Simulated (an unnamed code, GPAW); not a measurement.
# propane-1,3-diamine between two Pd chains: relaxation, then transmission at several levels, part 3 of 4

Aim: the conductance of propane-1,3-diamine between two Pd chains after relaxation, and whether geometry, basis or functional moves it most.

GPAW 26.7.0 and the unnamed code; unnamed-code plane waves; relaxation of the junction with the lead ends held (the session's first sound run).

So far, transmission at the Fermi level (one spin): step 3 (plane-wave reference (PBE)) 0.0182.

## (4) GPAW, dzp

The script solves lead and junction separately, takes H and S in the orbital basis, and joins semi-infinite leads through their self-energies; the dzp basis is the working standard.

This step: GPAW LCAO, PAW setups; Landauer transmission from Green's functions with principal layers (ASE), zero bias (GPAW 26.7.0).

Contents of run.py:

```python
import json
import numpy as np
from ase import Atoms
from ase.transport.calculators import TransportCalculator
from gpaw import GPAW, FermiDirac
from gpaw.lcao.tools import get_lcao_hamiltonian
from scipy.linalg import eigh

# The junction with lead layers at both ends, along the third cell vector
device = Atoms(
    ['Pd', 'Pd', 'Pd', 'Pd', 'Pd', 'Pd', 'Pd', 'Pd', 'H', 'H', 'N', 'H', 'H', 'C', 'H', 'H', 'C', 'C', 'H', 'H', 'N', 'H', 'H', 'Pd', 'Pd', 'Pd', 'Pd', 'Pd', 'Pd', 'Pd', 'Pd'],
    positions=[
        [4.98996, 4.50000, 1.25000],
        [4.98996, 4.50000, 3.75000],
        [4.98996, 4.50000, 6.25000],
        [4.98996, 4.50000, 8.75000],
        [4.98996, 4.50000, 11.25000],
        [4.98996, 4.50000, 13.75000],
        [3.92472, 4.50116, 15.99378],
        [4.80997, 4.50064, 18.36297],
        [3.41577, 3.69084, 20.41721],
        [3.42938, 5.32652, 20.42099],
        [4.03759, 4.50353, 20.42764],
        [5.49717, 3.60735, 21.64239],
        [5.51088, 5.37048, 21.64709],
        [4.85015, 4.49390, 21.67760],
        [3.34531, 3.61830, 22.97360],
        [3.35971, 5.38678, 22.97825],
        [4.01244, 4.49717, 22.97547],
        [4.85170, 4.48701, 24.27238],
        [5.51430, 5.36208, 24.30582],
        [5.49692, 3.59893, 24.30327],
        [4.04046, 4.49332, 25.52315],
        [3.43283, 5.31668, 25.53299],
        [3.41811, 3.68102, 25.53179],
        [4.81399, 4.48717, 27.58706],
        [3.92167, 4.51059, 29.95321],
        [4.98996, 4.50000, 32.19520],
        [4.98996, 4.50000, 34.69520],
        [4.98996, 4.50000, 37.19520],
        [4.98996, 4.50000, 39.69520],
        [4.98996, 4.50000, 42.19520],
        [4.98996, 4.50000, 44.69520]],
    cell=[[9.97992, 0.0, 0.0], [0.0, 9.0, 0.0], [0.0, 0.0, 45.9452]],
    pbc=True)

# One principal layer of the lead: the first 5 atoms of the device
lead = Atoms(
    ['Pd', 'Pd', 'Pd', 'Pd', 'Pd'],
    positions=[
        [4.98996, 4.50000, 1.25000],
        [4.98996, 4.50000, 3.75000],
        [4.98996, 4.50000, 6.25000],
        [4.98996, 4.50000, 8.75000],
        [4.98996, 4.50000, 11.25000]],
    cell=[[9.97992, 0.0, 0.0], [0.0, 9.0, 0.0], [0.0, 0.0, 12.5]],
    pbc=True)

settings = dict(mode='lcao', basis='dzp', xc='PBE', h=0.18,
                occupations=FermiDirac(0.1), maxiter=250,
                mixer=dict(beta=0.1, nmaxold=8, weight=100.0),
                convergence=dict(density=0.0001))
energies = np.arange(-2, 2 + 1e-9, 0.025)
eta = 0.0001
n1, n2 = 1, 1
# k and -k transmit alike, so half of the mesh across the current serves
mesh = [(i, j) for i in range(n1) for j in range(n2) if (i, j) <= (-i % n1, -j % n2)]
weights = np.array([1 if (i, j) == (-i % n1, -j % n2) else 2 for i, j in mesh]) / (n1 * n2)

# [... helper functions left out ...]
fermi_lead = ground_state(lead, (1, 1, 9), 'lead.txt')
fermi_device = ground_state(device, (1, 1, 2), 'device.txt')
# [... loop over the mesh left out, but for ...]
        # Shift the lead onto the potential of the device's first layer
        shift = ((H[:, 0, 0] - H0[:, 0, 0]) / S0[0, 0]).real.mean()
# [...]
kT = 8.617333e-5 * 300
bias = [0.1, 0.2, 0.5, 1.0, 1.5, 2.0]
# [... integrals and printing left out ...]
```

On the command line:

```sh
$ OMP_NUM_THREADS=1 OPENBLAS_NUM_THREADS=1 python run.py
```

Numbers of over 12 decimals in the logs are rounded to 6 here.

Output:

```text
basis functions: device 547, principal layer 135
Fermi level: lead -4.1197 eV, device -3.6240 eV; lead shifted by -0.0009 eV
largest coupling past the next layer 1.07e-04 eV, largest misfit of the first layer 0.071 eV
  E-E_F (eV)   T (one spin)  channels
    -2.000    1.6780e-03    3.0000
    -1.975    1.7082e-03    3.0000
    -1.950    1.7460e-03    3.0000
    -1.925    1.7933e-03    3.0000
    -1.900    1.8473e-03    3.0000
    -1.875    1.9187e-03    3.0000
    -1.850    2.0024e-03    3.0000
    -1.825    2.1021e-03    3.0000
    -1.800    2.2204e-03    3.0000
    -1.775    2.3602e-03    3.0000
    -1.750    2.5254e-03    3.0000
    -1.725    2.7205e-03    3.0000
    -1.700    2.9511e-03    3.0000
    -1.675    3.2245e-03    3.0000
    -1.650    3.5493e-03    3.0000
    -1.625    3.9367e-03    3.0000
[...]
1.825    7.2444e-03    1.0000
     1.850    7.5369e-03    1.0000
     1.875    7.8845e-03    1.0000
     1.900    8.2990e-03    1.0000
     1.925    8.7960e-03    1.0000
     1.950    9.3954e-03    1.0000
     1.975    1.0124e-02    1.0000
     2.000    1.1016e-02    1.0000
conductance at 300 K: 0.018265 G0 a cell; thermopower -15.31 uV/K
current from the zero-bias T(E) at 0.1 V: 0.14298 uA
current from the zero-bias T(E) at 0.2 V: 0.29441 uA
current from the zero-bias T(E) at 0.5 V: 0.83416 uA
current from the zero-bias T(E) at 1.0 V: 1.9703 uA
current from the zero-bias T(E) at 1.5 V: 2.7962 uA
current from the zero-bias T(E) at 2.0 V: 3.1328 uA
```

This step gave:

```
conductance                                    : 0.01826 G₀
largest coupling past the next principal layer : 1.07e-4 eV
largest misfit of the first principal layer    : 0.07105 eV
shift that aligns the lead                     : -9.41e-4 eV
basis functions of the junction                : 547
basis functions of a principal layer           : 135
transmission at the Fermi level (one spin)     : 0.01780
```

One spin. The transmission, zone mean by energy, zero at the Fermi level:

| energy (eV) | transmission, zone mean |
| --- | --- |
| -2.000 | 0.00168 |
| -1.800 | 0.00222 |
| -1.600 | 0.00440 |
| -1.400 | 0.0144 |
| -1.200 | 0.0557 |
| -1.125 | 0.0664 |
| -1.000 | 0.0145 |
| -0.800 | 0.00619 |
| -0.600 | 0.0406 |
| -0.475 | 0.0865 |
| -0.400 | 0.0302 |
| -0.300 | 0.0624 |
| -0.200 | 0.0222 |
| 0.000 | 0.0178 |
| 0.125 | 0.0301 |
| 0.200 | 0.0205 |
| 0.400 | 0.0127 |
| 0.600 | 0.00967 |
| 0.800 | 0.00803 |
| 1.000 | 0.00697 |
| 1.200 | 0.00628 |
| 1.400 | 0.00593 |
| 1.600 | 0.00602 |
| 1.800 | 0.00700 |
| 2.000 | 0.0110 |

Crossings of the lead's bands, unfolded to its shortest repeat. The open channels, zone mean by energy, zero at the Fermi level:

| energy (eV) | open channels, zone mean |
| --- | --- |
| -2.000 | 3 |
| -1.800 | 3 |
| -1.600 | 3 |
| -1.400 | 3 |
| -1.200 | 3 |
| -1.000 | 5 |
| -0.800 | 5 |
| -0.600 | 5 |
| -0.400 | 4 |
| -0.200 | 4 |
| 0.000 | 4 |
| 0.200 | 1 |
| 0.400 | 1 |
| 0.600 | 1 |
| 0.800 | 1 |
| 1.000 | 1 |
| 1.200 | 1 |
| 1.400 | 1 |
| 1.600 | 1 |
| 1.800 | 1 |
| 2.000 | 1 |

Not self-consistent under bias; the bias window is split evenly. The current through one cell, from the zero-bias transmission by bias:

| bias (V) | current through one cell, from the zero-bias transmission (μA) |
| --- | --- |
| 0.100 | 0.143 |
| 0.200 | 0.294 |
| 0.500 | 0.834 |
| 1.000 | 1.97 |
| 1.500 | 2.80 |
| 2.000 | 3.13 |

Table of transmission of the three most open eigenchannels by energy, zero at the Fermi level:

| energy (eV) | channel 1 | channel 2 | channel 3 |
| --- | --- | --- | --- |
| -2.000 | 0.00168 | 2.3e-7 | 1.3e-11 |
| -1.900 | 0.00185 | 6.4e-7 | 0 |
| -1.800 | 0.00222 | 1.4e-6 | 0 |
| -1.700 | 0.00295 | 2.3e-6 | 2.0e-9 |
| -1.600 | 0.00440 | 3.1e-6 | 1.4e-8 |
| -1.500 | 0.00745 | 3.4e-6 | 4.6e-8 |
| -1.400 | 0.0143 | 2.7e-6 | 1.2e-7 |
| -1.300 | 0.0299 | 1.3e-6 | 2.9e-7 |
| -1.200 | 0.0557 | 6.6e-7 | 3.1e-7 |
| -1.100 | 0.0642 | 2.0e-6 | 1.7e-9 |
| -1.000 | 0.0145 | 1.0e-5 | 5.2e-7 |
| -0.900 | 0.00884 | 1.6e-5 | 5.3e-7 |
| -0.800 | 0.00609 | 9.5e-5 | 3.9e-6 |
| -0.700 | 0.0146 | 1.1e-4 | 5.9e-5 |
| -0.600 | 0.0405 | 6.3e-5 | 1.5e-5 |
| -0.500 | 0.0573 | 2.0e-6 | 6.1e-7 |
| -0.400 | 0.0302 | 1.6e-5 | 3.0e-6 |
| -0.300 | 0.0620 | 2.5e-4 | 1.0e-4 |
| -0.200 | 0.0218 | 3.2e-4 | 5.3e-5 |
| -0.100 | 0.0157 | 6.6e-5 | 5.5e-5 |
| 0.000 | 0.0178 | 2.1e-5 | 1.2e-5 |
| 0.100 | 0.0250 | 3.1e-6 | 1.1e-6 |
| 0.200 | 0.0205 | 0 | 0 |
| 0.300 | 0.0155 | 0 | 0 |
| 0.400 | 0.0127 | 1.5e-12 | 0 |
| 0.500 | 0.0109 | 3.6e-12 | 0 |
| 0.600 | 0.00967 | 7.1e-12 | 0 |
| 0.700 | 0.00875 | 1.3e-11 | 0 |
| 0.800 | 0.00803 | 2.1e-11 | 0 |
| 0.900 | 0.00745 | 3.4e-11 | 0 |
| 1.000 | 0.00697 | 5.4e-11 | 0 |
| 1.100 | 0.00658 | 8.3e-11 | 0 |
| 1.200 | 0.00628 | 1.3e-10 | 0 |
| 1.300 | 0.00606 | 1.9e-10 | 0 |
| 1.400 | 0.00593 | 2.9e-10 | 0 |
| 1.500 | 0.00590 | 4.4e-10 | 0 |
| 1.600 | 0.00602 | 6.7e-10 | 0 |
| 1.700 | 0.00634 | 1.0e-9 | 0 |
| 1.800 | 0.00700 | 1.6e-9 | 0 |
| 1.900 | 0.00830 | 2.3e-9 | 0 |
| 2.000 | 0.0110 | 3.3e-9 | 0 |

At the Fermi level T is 0.0178 against 0.0182 in plane waves. Couplings past the next layer reach 1.1e-4 eV, small enough to drop; the matrix elements of the cell's first layer differ from the bulk lead's by up to 0.071 eV. That layer keeps its own values in the calculation, and only beyond it is the lead taken as perfect. The Fermi levels of lead and junction count from different zeros of potential, one for each periodic cell; with both set to zero, the small remaining shift is what aligns them. By hand: G = 0.01826 × 77.48 μS = 1.42 μS, a resistance of 707 kΩ; at 0.1 V a linear junction would pass 0.142 μA, and the integral over the bias window gives 0.143 μA.

## (5) Single-zeta polarised basis

The second zeta is dropped, the polarisation orbitals stay.

run.py: that of step 4 with these lines changed.

```diff
@@ -58,3 +58,3 @@
 
-settings = dict(mode='lcao', basis='dzp', xc='PBE', h=0.18,
+settings = dict(mode='lcao', basis='szp(dzp)', xc='PBE', h=0.18,
                 occupations=FermiDirac(0.1), maxiter=250,
```

Output:

```text
basis functions: device 325, principal layer 75
Fermi level: lead -4.2819 eV, device -3.8134 eV; lead shifted by -0.0013 eV
largest coupling past the next layer 1.09e-04 eV, largest misfit of the first layer 0.052 eV
  E-E_F (eV)   T (one spin)  [channel counts left out]
    -2.000    7.6408e-04
    -1.975    7.9564e-04
    -1.950    8.3077e-04
[...]
1.975    7.7310e-03
     2.000    7.7550e-03
conductance at 300 K: 0.016528 G0 a cell; thermopower -7.539 uV/K
current from the zero-bias T(E) at 0.1 V: 0.1267 uA
current from the zero-bias T(E) at 0.2 V: 0.24623 uA
current from the zero-bias T(E) at 0.5 V: 0.63666 uA
current from the zero-bias T(E) at 1.0 V: 1.6849 uA
current from the zero-bias T(E) at 1.5 V: 2.5286 uA
current from the zero-bias T(E) at 2.0 V: 2.8528 uA
```

Numbers from this step:

| Quantity | Value |
| --- | --- |
| conductance | 0.01653 G₀ |
| largest coupling past the next principal layer | 1.09e-4 eV |
| largest misfit of the first principal layer | 0.05244 eV |
| shift that aligns the lead | -0.001331 eV |
| basis functions of the junction | 325 |
| basis functions of a principal layer | 75 |
| transmission at the Fermi level (one spin) | 0.01668 |

One spin. Table of transmission, zone mean by energy, zero at the Fermi level:

| energy (eV) | transmission, zone mean |
| --- | --- |
| -2.000 | 7.6e-4 |
| -1.900 | 9.2e-4 |
| -1.800 | 0.00120 |
| -1.700 | 0.00174 |
| -1.600 | 0.00288 |
| -1.500 | 0.00538 |
| -1.400 | 0.0112 |
| -1.300 | 0.0241 |
| -1.200 | 0.0472 |
| -1.175 | 0.0536 |
| -1.100 | 0.0203 |
| -1.000 | 0.00778 |
| -0.900 | 0.00501 |
| -0.800 | 0.00788 |
| -0.700 | 0.0336 |
| -0.625 | 0.0469 |
| -0.600 | 0.0434 |
| -0.500 | 0.0297 |
| -0.400 | 0.0372 |
| -0.300 | 0.0827 |
| -0.200 | 0.0166 |
| -0.100 | 0.0140 |
| 0.000 | 0.0167 |
| 0.100 | 0.0151 |
| 0.200 | 0.0119 |
| 0.300 | 0.0105 |
| 0.400 | 0.00974 |
| 0.500 | 0.00930 |
| 0.600 | 0.00898 |
| 0.700 | 0.00871 |
| 0.800 | 0.00845 |
| 0.900 | 0.00822 |
| 1.000 | 0.00801 |
| 1.100 | 0.00783 |
| 1.200 | 0.00768 |
| 1.300 | 0.00756 |
| 1.400 | 0.00748 |
| 1.500 | 0.00744 |
| 1.600 | 0.00744 |
| 1.700 | 0.00748 |
| 1.800 | 0.00755 |
| 1.900 | 0.00765 |
| 2.000 | 0.00776 |

The conductance, 0.0165 G₀, lies 10 % below that of the dzp run.

## (6) GPAW, sz: basis = "sz(dzp)"

The minimal basis is the cheapest rung: no second zeta and no polarisation.

run.py: that of step 5 with these lines changed.

```diff
@@ -58,3 +58,3 @@
 
-settings = dict(mode='lcao', basis='szp(dzp)', xc='PBE', h=0.18,
+settings = dict(mode='lcao', basis='sz(dzp)', xc='PBE', h=0.18,
                 occupations=FermiDirac(0.1), maxiter=250,
```

Output:

```text
basis functions: device 222, principal layer 60
Fermi level: lead -4.2986 eV, device -3.7883 eV; lead shifted by -0.0014 eV
largest coupling past the next layer 1.08e-04 eV, largest misfit of the first layer 0.052 eV
  E-E_F (eV)   T (one spin)  [channel counts left out]
    -2.000    5.0213e-04
    -1.975    5.2135e-04
    -1.950    5.4368e-04
[...]
1.975    8.9312e-03
     2.000    9.0306e-03
conductance at 300 K: 0.016396 G0 a cell; thermopower -11.08 uV/K
current from the zero-bias T(E) at 0.1 V: 0.12624 uA
current from the zero-bias T(E) at 0.2 V: 0.24616 uA
current from the zero-bias T(E) at 0.5 V: 0.5999 uA
current from the zero-bias T(E) at 1.0 V: 1.3776 uA
current from the zero-bias T(E) at 1.5 V: 2.0949 uA
current from the zero-bias T(E) at 2.0 V: 2.3539 uA
```

This step gave:

```yaml
conductance: 0.01640 G₀
largest_coupling_past_the_next_principal_layer: 1.08e-4 eV
largest_misfit_of_the_first_principal_layer: 0.05215 eV
shift_that_aligns_the_lead: -0.001414 eV
basis_functions_of_the_junction: 222
basis_functions_of_a_principal_layer: 60
transmission_at_the_fermi_level_one_spin: 0.01620
```

The conductance, 0.0164 G₀, lies 10 % below that of the dzp run.

## (7) RPBE in the dzp basis: xc = "RPBE"

Back in the dzp basis, the functional changes from PBE to RPBE, to set the spread between functionals beside that between bases.

run.py: that of step 6 with these lines changed.

```diff
@@ -58,3 +58,3 @@
 
-settings = dict(mode='lcao', basis='sz(dzp)', xc='PBE', h=0.18,
+settings = dict(mode='lcao', basis='dzp', xc='RPBE', h=0.18,
                 occupations=FermiDirac(0.1), maxiter=250,
```

Output:

```text
basis functions: device 547, principal layer 135
Fermi level: lead -3.9666 eV, device -3.4837 eV; lead shifted by -0.0013 eV
largest coupling past the next layer 1.02e-04 eV, largest misfit of the first layer 0.063 eV
  E-E_F (eV)   T (one spin)  [channel counts left out]
    -2.000    1.6181e-03
    -1.975    1.6505e-03
    -1.950    1.6899e-03
[...]
1.975    2.3455e-02
     2.000    2.8060e-02
conductance at 300 K: 0.017774 G0 a cell; thermopower -15.09 uV/K
current from the zero-bias T(E) at 0.1 V: 0.13915 uA
current from the zero-bias T(E) at 0.2 V: 0.28577 uA
current from the zero-bias T(E) at 0.5 V: 0.79917 uA
current from the zero-bias T(E) at 1.0 V: 1.9231 uA
current from the zero-bias T(E) at 1.5 V: 2.7464 uA
current from the zero-bias T(E) at 2.0 V: 3.0889 uA
```

Numbers from this step:

```
conductance                                    : 0.01777 G₀
largest coupling past the next principal layer : 1.02e-4 eV
largest misfit of the first principal layer    : 0.06297 eV
shift that aligns the lead                     : -0.001340 eV
basis functions of the junction                : 547
basis functions of a principal layer           : 135
transmission at the Fermi level (one spin)     : 0.01728
```

The conductance, 0.0178 G₀, lies 2.7 % below that of the dzp run.

## (8) The structure as built: geometry = "as built"

The dzp basis with PBE on the structure as first built shows what the relaxation was worth.

run.py: that of step 7 with these lines changed.

```diff
@@ -18,21 +18,21 @@
         [4.98996, 4.50000, 13.75000],
-        [3.92472, 4.50116, 15.99378],
-        [4.80997, 4.50064, 18.36297],
-        [3.41577, 3.69084, 20.41721],
-        [3.42938, 5.32652, 20.42099],
-        [4.03759, 4.50353, 20.42764],
-        [5.49717, 3.60735, 21.64239],
-        [5.51088, 5.37048, 21.64709],
-        [4.85015, 4.49390, 21.67760],
-        [3.34531, 3.61830, 22.97360],
-        [3.35971, 5.38678, 22.97825],
-        [4.01244, 4.49717, 22.97547],
-        [4.85170, 4.48701, 24.27238],
-        [5.51430, 5.36208, 24.30582],
-        [5.49692, 3.59893, 24.30327],
-        [4.04046, 4.49332, 25.52315],
-        [3.43283, 5.31668, 25.53299],
-        [3.41811, 3.68102, 25.53179],
-        [4.81399, 4.48717, 27.58706],
-        [3.92167, 4.51059, 29.95321],
+        [4.98996, 4.50000, 16.25000],
+        [4.98996, 4.50000, 18.75000],
+        [3.33807, 3.68582, 20.50480],
+        [3.33807, 5.31417, 20.50480],
+        [3.95164, 4.50000, 20.50599],
+        [5.41922, 3.61774, 21.70141],
+        [5.41922, 5.38226, 21.70141],
+        [4.77006, 4.50000, 21.71419],
+        [3.25000, 3.61695, 22.97260],
+        [3.25000, 5.38303, 22.97260],
+        [3.90211, 4.49999, 22.97260],
+        [4.77006, 4.49999, 24.23102],
+        [5.41922, 5.38225, 24.24379],
+        [5.41922, 3.61773, 24.24380],
+        [3.95164, 4.50000, 25.43921],
+        [3.33807, 5.31417, 25.44040],
+        [3.33807, 3.68582, 25.44040],
+        [4.98996, 4.50000, 27.19520],
+        [4.98996, 4.50000, 29.69520],
         [4.98996, 4.50000, 32.19520],
@@ -58,3 +58,3 @@
 
-settings = dict(mode='lcao', basis='dzp', xc='RPBE', h=0.18,
+settings = dict(mode='lcao', basis='dzp', xc='PBE', h=0.18,
                 occupations=FermiDirac(0.1), maxiter=250,
```

Output:

```text
basis functions: device 547, principal layer 135
Fermi level: lead -4.1197 eV, device -3.5951 eV; lead shifted by -0.0010 eV
largest coupling past the next layer 1.07e-04 eV, largest misfit of the first layer 0.060 eV
  E-E_F (eV)   T (one spin)  channels
    -2.000    1.1113e-02    3.0000
    -1.975    1.1137e-02    3.0000
    -1.950    1.1143e-02    3.0000
[...]
1.975    1.1575e-02    1.0000
     2.000    1.3839e-02    1.0000
conductance at 300 K: 0.06103 G0 a cell; thermopower -18.8 uV/K
current from the zero-bias T(E) at 0.1 V: 0.47423 uA
current from the zero-bias T(E) at 0.2 V: 0.95188 uA
current from the zero-bias T(E) at 0.5 V: 2.0894 uA
current from the zero-bias T(E) at 1.0 V: 3.0266 uA
current from the zero-bias T(E) at 1.5 V: 4.3242 uA
current from the zero-bias T(E) at 2.0 V: 5.3769 uA
```

Numbers from this step:

| Quantity | Value |
| --- | --- |
| conductance | 0.06103 G₀ |
| largest coupling past the next principal layer | 1.07e-4 eV |
| largest misfit of the first principal layer | 0.06018 eV |
| shift that aligns the lead | -9.99e-4 eV |
| transmission at the Fermi level (one spin) | 0.06038 |

One spin. The transmission, zone mean by energy, zero at the Fermi level:

| energy (eV) | transmission, zone mean |
| --- | --- |
| -2.000 | 0.0111 |
| -1.900 | 0.0111 |
| -1.800 | 0.0112 |
| -1.700 | 0.0117 |
| -1.600 | 0.0125 |
| -1.500 | 0.0134 |
| -1.400 | 0.0145 |
| -1.300 | 0.0157 |
| -1.200 | 0.0174 |
| -1.100 | 0.0198 |
| -1.000 | 0.0347 |
| -0.950 | 0.0512 |
| -0.900 | 0.0460 |
| -0.800 | 0.0477 |
| -0.700 | 0.0708 |
| -0.675 | 0.0788 |
| -0.600 | 0.0594 |
| -0.500 | 0.0127 |
| -0.400 | 0.0239 |
| -0.300 | 0.0293 |
| -0.200 | 0.0363 |
| -0.100 | 0.0466 |
| 0.000 | 0.0604 |
| 0.100 | 0.0830 |
| 0.125 | 0.0924 |
| 0.200 | 0.0479 |
| 0.300 | 0.0290 |
| 0.400 | 0.0203 |
| 0.500 | 0.0156 |
| 0.600 | 0.0126 |
| 0.700 | 0.0104 |
| 0.800 | 0.00877 |
| 0.900 | 0.00746 |
| 1.000 | 0.00640 |
| 1.100 | 0.00554 |
| 1.200 | 0.00485 |
| 1.300 | 0.00431 |
| 1.400 | 0.00390 |
| 1.500 | 0.00368 |
| 1.600 | 0.00366 |
| 1.700 | 0.00399 |
| 1.800 | 0.00497 |
| 1.900 | 0.00742 |
| 2.000 | 0.0138 |

The conductance, 0.0610 G₀, lies 234 % above that of the dzp run.

## (9) All levels side by side

Times are wall times on the hardware named with each run. The series side by side:

| no. | run | conductance (G₀) | time | memory (GiB) |
| --- | --- | --- | --- | --- |
| 1 | pw PBE | 0.01862 | 7.2 min | 7.0 |
| 2 | dzp | 0.01826 | – | – |
| 3 | szp | 0.01653 | – | – |
| 4 | sz | 0.01640 | – | – |
| 5 | dzp RPBE | 0.01777 | – | – |
| 6 | asbuilt | 0.06103 | – | – |

[end of part 3 of 4]

[Logs are printed without paths, hosts, clocks, repeated set-up lines and the standing remarks that a program may print on its own settings, such as how far it seeks lower states.]

[Hosts, paths, dates, database ids (printed as entryN), source tags and the programs' standing remarks are cut or masked in the printed files.]
